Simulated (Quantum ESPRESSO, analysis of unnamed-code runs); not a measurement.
Computed results, one entry a study.

### C_N in AlN (P6_3mc): configuration coordinates (0/−1) (Quantum ESPRESSO)

The cell holds 96 atoms: 48 Al, 47 N and 1 C. Cell: a = 10.850 Å, b = 10.850 Å, c = 10.049 Å, α = 90.0°, β = 90.0°, γ = 120.0°. It derives from AlN. Nearest the centre at fractional (0.500, 0.667, 0.441): C82 at 0.02 Å, Al73 at 1.90 Å, Al77 at 1.90 Å, Al30 at 1.91 Å, Al76 at 1.91 Å, Al85 at 3.04 Å, N80 at 3.13 Å, N92 at 3.13 Å. The cell carries charge −1.

| Quantity | Value |
| --- | --- |
| method | Quantum ESPRESSO plane-wave DFT, PBE, GBRV 1.5 PBE potentials; relaxation of all atoms of a defect supercell at fixed charge in a uniform background (and 2 further levels or steps) |
| program | Quantum ESPRESSO 7.5 and analysis of the unnamed code runs 0.2.0 |
| settings of one run | cutoff 612.256 eV, 200 bands, valence C: 4.0, Al: 3.0, N: 5.0 e, potential kinds C: us, Al: us, N: us |
| cost | 10 runs, 35 min in all on 4 MPI ranks of Arm Neoverse V1, shared host (the runs of this entry) |
| notes | The cell carries charge −1 in a uniform background. The program’s warnings: negative rho. These are differences at fixed charge from uncorrected cell energies; ions beyond the cell can’t answer, so in an ionic host they are too small. No level is placed here, since that needs the host’s edges and a correction. Limits: one start from small random displacements, which can miss a deeper distorted minimum; one cell of 96 atoms at the zone centre, images 10.0 Å apart; that one point can miss the host’s band edges, so a level near an edge may be bound by the sampling alone; PBE makes the gap too small and tends to spread out bound carriers. |
| ΔQ | 0.87 amu½ Å |
| relaxation energy of charge 0 | 0.30 eV |
| relaxation energy of charge minus 1 | 0.41 eV |
| Huang–Rhys factor of charge minus 1 | 6.1 |

The change of charge moves the atoms by ΔQ = 0.87 amu½ Å, and the cell's lattice takes up 0.30 eV (charge 0) and 0.41 eV (charge −1). From the minimum of charge −1 to that of charge 0 the largest moves are 0.06 to 0.07 Å, by 4 Al and 1 C atoms, 0.0 to 1.9 Å from the defect's centre.

[Hosts, paths, dates, database ids (printed as entryN), source tags and the programs' standing remarks are cut or masked in the printed files.]
